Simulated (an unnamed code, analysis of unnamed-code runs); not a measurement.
# A hop of H in Y4S3N2 (C2/m), charge +1, part 2 of 4

How high is the barrier when H changes place in Y4S3N2 (C2/m)? The case: H transfer from N to N, charge +1, in a cell of 108 host atoms with 1 H put in.

unnamed code; plane-wave PAW DFT, PBEsol; nudged elastic band between two relaxed defect structures at fixed charge in a uniform background.

So far. Step 2 (Relaxation of the start point, charge +1): Among the atoms that came to bonding distance: N90–H109 1.05 Å (from 2.02).

**3. Relaxation of the end point, charge +1**

Level of this step: plane-wave PAW DFT, PBEsol; relaxation of all atoms of a defect supercell at fixed charge in a uniform background (unnamed code).

The end point is relaxed in the same cell and settings, so that the two energies compare. Atoms more than 3.2 Å from the middle of the hop start where the first relaxation left them, the nearer ones on or close to their ideal places, with small random displacements.

The input, qp1_c108k1s.end/input.yaml:

```yaml
crystal:
  lattice:
    - [0.0, -11.37446657, 0.0]
    - [-12.77813411, -3.79148886, 0.02476517]
    - [-0.65688509, -3.79148886, -15.28259504]
  atoms:
    - { symbol: "Y", position: [0.25340664, 0.06479908, 0.17505891] }
    - { symbol: "Y", position: [0.08057186, 0.43569568, 0.3243091] }
    - { symbol: "Y", position: [0.14689529, 0.13511001, 0.42755958] }
    - { symbol: "Y", position: [0.18792657, 0.36350948, 0.07244223] }
    - { symbol: S, position: [-2.919e-05, -0.00012763, -0.00029515] }
    - { symbol: S, position: [0.05780239, 0.2178682, 0.10793509] }
    - { symbol: S, position: [0.27437815, 0.28293149, 0.39342414] }
    - { symbol: "N", position: [0.2148302, 0.03636421, 0.31936425] }
    - { symbol: "N", position: [0.11870892, 0.46380126, 0.18058246] }
    - { symbol: "Y", position: [0.25357282, 0.06486114, 0.6760742] }
    - { symbol: "Y", position: [0.0812507, 0.43389075, 0.82662037] }
    - { symbol: "Y", position: [0.14486571, 0.1360474, 0.92825447] }
    - { symbol: "Y", position: [0.18836316, 0.36441961, 0.57227002] }
    - { symbol: S, position: [-0.000544, 0.00061019, 0.49986597] }
    - { symbol: S, position: [0.05703023, 0.21875527, 0.60894768] }
    - { symbol: S, position: [0.27538244, 0.28182477, 0.89230573] }
    - { symbol: "N", position: [0.21471628, 0.03628098, 0.81983447] }
    - { symbol: "N", position: [0.11936116, 0.46428016, 0.68168699] }
    - { symbol: "Y", position: [0.25318955, 0.5651807, 0.17559026] }
    - { symbol: "Y", position: [0.08040028, 0.93497021, 0.32386552] }
    - { symbol: "Y", position: [0.14538866, 0.63676289, 0.42791391] }
    - { symbol: "Y", position: [0.18799199, 0.86386864, 0.07164488] }
    - { symbol: S, position: [-0.00021906, 0.49989211, 0.00030223] }
    - { symbol: S, position: [0.05799398, 0.71777011, 0.10781459] }
    - { symbol: S, position: [0.27528218, 0.78237662, 0.39222798] }
    - { symbol: "N", position: [0.21446147, 0.53662814, 0.31999381] }
    - { symbol: "N", position: [0.11878418, 0.96357919, 0.18003154] }
    - { symbol: "Y", position: [0.25231422, 0.56581763, 0.67705633] }
    - { symbol: "Y", position: [0.08020512, 0.93507958, 0.82449277] }
    - { symbol: "Y", position: [0.14481774, 0.6366325, 0.92917082] }
    - { symbol: "Y", position: [0.18751674, 0.86592811, 0.57125387] }
    - { symbol: S, position: [-0.00153253, 0.50066797, 0.50172207] }
    - { symbol: S, position: [0.05865082, 0.71939607, 0.60866146] }
    - { symbol: S, position: [0.27578406, 0.78167127, 0.89136976] }
    - { symbol: "N", position: [0.21438933, 0.53590907, 0.82086828] }
    - { symbol: "N", position: [0.11854053, 0.96441991, 0.68023776] }
    - { symbol: "Y", position: [0.58654457, 0.06502154, 0.17521376] }
    - { symbol: "Y", position: [0.41345168, 0.43529536, 0.32451022] }
    - { symbol: "Y", position: [0.47869161, 0.13663914, 0.42780979] }
    - { symbol: "Y", position: [0.52128843, 0.36349999, 0.07210461] }
    - { symbol: S, position: [0.33334946, 0.00010901, -0.00018723] }
    - { symbol: S, position: [0.39141532, 0.21784577, 0.10778623] }
    - { symbol: S, position: [0.60824481, 0.28302283, 0.39351502] }
    - { symbol: "N", position: [0.54792439, 0.0367518, 0.31957714] }
    - { symbol: "N", position: [0.45214056, 0.46368299, 0.18040226] }
    - { symbol: "Y", position: [0.5859753, 0.06468488, 0.67606763] }
    - { symbol: "Y", position: [0.41179112, 0.43391301, 0.82663269] }
    - { symbol: "Y", position: [0.47913303, 0.13608909, 0.92825174] }
    - { symbol: "Y", position: [0.52145551, 0.36376657, 0.57186689] }
    - { symbol: S, position: [0.33361779, 0.00055551, 0.50005873] }
    - { symbol: S, position: [0.39089828, 0.21854706, 0.60861139] }
    - { symbol: S, position: [0.60953449, 0.28299355, 0.89096837] }
    - { symbol: "N", position: [0.54794042, 0.03627036, 0.81984326] }
    - { symbol: "N", position: [0.44996316, 0.46427832, 0.68171659] }
    - { symbol: "Y", position: [0.58631908, 0.56497335, 0.17540802] }
    - { symbol: "Y", position: [0.4139921, 0.93508474, 0.32395541] }
    - { symbol: "Y", position: [0.47854449, 0.63623343, 0.42813311] }
    - { symbol: "Y", position: [0.52138054, 0.86393768, 0.0716701] }
    - { symbol: S, position: [0.33335354, 0.49996438, 0.0003093] }
    - { symbol: S, position: [0.39158722, 0.71767656, 0.10738962] }
    - { symbol: S, position: [0.60832426, 0.78245879, 0.39229065] }
    - { symbol: "N", position: [0.54791758, 0.53674516, 0.31977418] }
    - { symbol: "N", position: [0.45217579, 0.96361305, 0.18010433] }
    - { symbol: "Y", position: [0.58654204, 0.56483267, 0.6755412] }
    - { symbol: "Y", position: [0.41346479, 0.93500938, 0.82486464] }
    - { symbol: "Y", position: [0.47765587, 0.63696291, 0.92927342] }
    - { symbol: "Y", position: [0.52163448, 0.8643424, 0.57168987] }
    - { symbol: S, position: [0.33287651, 0.50076592, 0.50079895] }
    - { symbol: S, position: [0.38908344, 0.71933774, 0.60862983] }
    - { symbol: S, position: [0.60896875, 0.78156757, 0.89178825] }
    - { symbol: "N", position: [0.54770126, 0.5365415, 0.81978053] }
    - { symbol: "N", position: [0.45220171, 0.96344342, 0.68038567] }
    - { symbol: "Y", position: [0.91989701, 0.06477017, 0.17499905] }
    - { symbol: "Y", position: [0.74679129, 0.43516733, 0.3244588] }
    - { symbol: "Y", position: [0.81150944, 0.13505782, 0.42748373] }
    - { symbol: "Y", position: [0.85468396, 0.36343464, 0.07199542] }
    - { symbol: S, position: [0.66682011, 2.033e-05, -0.00019043] }
    - { symbol: S, position: [0.72474619, 0.21777608, 0.10756483] }
    - { symbol: S, position: [0.94192954, 0.28195557, 0.39249415] }
    - { symbol: "N", position: [0.88129525, 0.03634427, 0.31927656] }
    - { symbol: "N", position: [0.78495453, 0.46362061, 0.18026808] }
    - { symbol: "Y", position: [0.91953661, 0.06441604, 0.67612206] }
    - { symbol: "Y", position: [0.74585782, 0.43819362, 0.82423643] }
    - { symbol: "Y", position: [0.8119485, 0.13633058, 0.92796309] }
    - { symbol: "Y", position: [0.85478885, 0.36376657, 0.57186689] }
    - { symbol: S, position: [0.66642138, 0.00030413, 0.50004662] }
    - { symbol: S, position: [0.72429453, 0.2186743, 0.60890939] }
    - { symbol: S, position: [0.94138627, 0.28293732, 0.8909528] }
    - { symbol: "N", position: [0.88124832, 0.03611013, 0.81976757] }
    - { symbol: "N", position: [0.78559835, 0.46763357, 0.67536812] }
    - { symbol: "Y", position: [0.91974896, 0.56493049, 0.17556439] }
    - { symbol: "Y", position: [0.7467088, 0.93503834, 0.32391868] }
    - { symbol: "Y", position: [0.81187782, 0.63623343, 0.42813311] }
    - { symbol: "Y", position: [0.854651, 0.86380461, 0.0717011] }
    - { symbol: S, position: [0.66728197, 0.49936406, -0.00139553] }
    - { symbol: S, position: [0.72479055, 0.71754832, 0.10740696] }
    - { symbol: S, position: [0.9420843, 0.78241287, 0.39223951] }
    - { symbol: "N", position: [0.88123653, 0.53610963, 0.31982942] }
    - { symbol: "N", position: [0.78531297, 0.96353444, 0.18006635] }
    - { symbol: "Y", position: [0.92946714, 0.57023304, 0.67849283] }
    - { symbol: "Y", position: [0.74668995, 0.93494646, 0.82466064] }
    - { symbol: "Y", position: [0.81170701, 0.63694646, 0.92928169] }
    - { symbol: "Y", position: [0.85406443, 0.86447041, 0.57159839] }
    - { symbol: S, position: [0.66666667, 0.5, 0.5] }
    - { symbol: S, position: [0.72501737, 0.71641814, 0.60818741] }
    - { symbol: S, position: [0.94236763, 0.78164752, 0.89134748] }
    - { symbol: "N", position: [0.88137288, 0.53650974, 0.81977737] }
    - { symbol: "N", position: [0.78507512, 0.96361201, 0.68025483] }
    - { symbol: H, position: [0.619103, 0.515004, 0.42782] }
total_charge: 1
basis:
  ecutwfc: 420
  xc_grid: 2
hamiltonian:
  xc: pbesol
kpoints:
  mp_grid: { grid: [1, 1, 1], shift: [0.25, 0.25, 0.25] }
scf:
  occupations: { method: fixed }
  max_iter: 120
output:
  forces: true
relax:
  f_tol: 0.02
  max_steps: 70
  random_displacement: { amplitude: 0.01, seed: 9430 }
```

Started as:

```console
> dft run input.yaml --threads 32 --pin off --max-ram 84787MiB --backend cuda --events-out ev --progress --plain --runs-dir out --max-vram 78GiB
```

The program printed:

```text
[...]
Crystal: 109 atoms, lattice volume = 2221.426 Å³
Basis set: ecut = 420 eV, 43387 PW (Γ), exchange–correlation on 160×180×216 points (8 copies of the dense FFT grid, shifted against one another)
[...]
SCF iter   8: F=-223344.730031 eV  HF=-223344.730030 eV  |F-HF|=1.19e-6  |Δ(HF+E_count)|=   9.16e-6  Δρ=7.81e-6  dr2=1.93e-6  ethr=1.16e-9  ⟨swp⟩=4.0  Hψ=1362  notcnv=0
SCF 1 converged in 8 iterations: F = -223344.730031 eV  dr2 = 1.93e-6
[...]
relax step   1: F+E_penalty+E_count = -223344.73003143 eV  Δ(F+E_penalty+E_count) = +0.000e0 eV  max|allowed force component| = 2.501e0 eV/Å  Δτ_max = 0.0000 Å  (8 SCF iters, dr2 threshold 1.00e-5 eV, [...]
[...]
relax step   9: F+E_penalty+E_count = -223347.59197607 eV  Δ(F+E_penalty+E_count) = -1.056e-1 eV  max|allowed force component| = 2.948e-1 eV/Å  Δτ_max = 0.2000 Å  (5 SCF iters, dr2 threshold 3.80e-5 e [...]
[...]
relax step  13: F+E_penalty+E_count = -223347.62396638 eV  Δ(F+E_penalty+E_count) = -2.075e-4 eV  max|allowed force component| = 8.020e-3 eV/Å  Δτ_max = 0.0083 Å  (5 SCF iters, accepted)
[...]
```

It took 13 s on 1 × NVIDIA GB200 with 32 threads of Arm Neoverse V2, shared host; peak memory 1.5 GiB; 52 s of CPU time.

Relaxation path:

```csv
step,energy less that of the first step (eV),largest force component (eV/Å)
1,0.0000,2.5013
3,-1.0716,0.7400
5,-1.5826,1.9089
7,-2.5545,1.5132
9,-2.8619,0.2948
11,-2.8930,0.0443
13,-2.8939,0.0080
```

The atoms that moved most (Å, from the sites as typed, ahead of the random displacement):

```csv
atom,dx,dy,dz,length
H109,0.487,1.125,0.745,1.434
Y57,-0.131,-0.013,-0.133,0.187
Y74,0.061,-0.154,0.036,0.169
Y38,0.063,0.130,0.037,0.149
Y100,0.062,0.130,0.036,0.149
N90,0.042,-0.011,-0.084,0.095
N62,0.043,-0.011,-0.083,0.094
S95,-0.029,-0.013,-0.052,0.061
```

Neighbours of H109 at the end:

```csv
atom,distance (Å)
N62,1.050
Y74,2.311
Y38,2.312
Y57,2.339
S43,2.493
S104,2.652
S68,2.654
Y55,3.236
Y49,3.267
```

Among the atoms that came to bonding distance: N62–H109 1.05 Å (from 2.02).

This step gave:

| Item | Value |
| --- | --- |
| free energy | -223347.6240 eV |
| r.m.s. move of the farther half of the atoms | 0.01091 Å |
| largest move from the ideal geometry of this structure, a common shift of the far atoms taken out | 1.453 Å |

The relaxation gained 2.894 eV and ended with a largest force component of 0.0080 eV/Å. The end lies within 1 meV of the start.

(Continued in part 3 of 4.)

[Logs are printed without paths, hosts, clocks, repeated set-up lines and the standing remarks that a program may print on its own settings, such as how far it seeks lower states.]

[Hosts, paths, dates, database ids (printed as entryN), source tags and the programs' standing remarks are cut or masked in the printed files.]
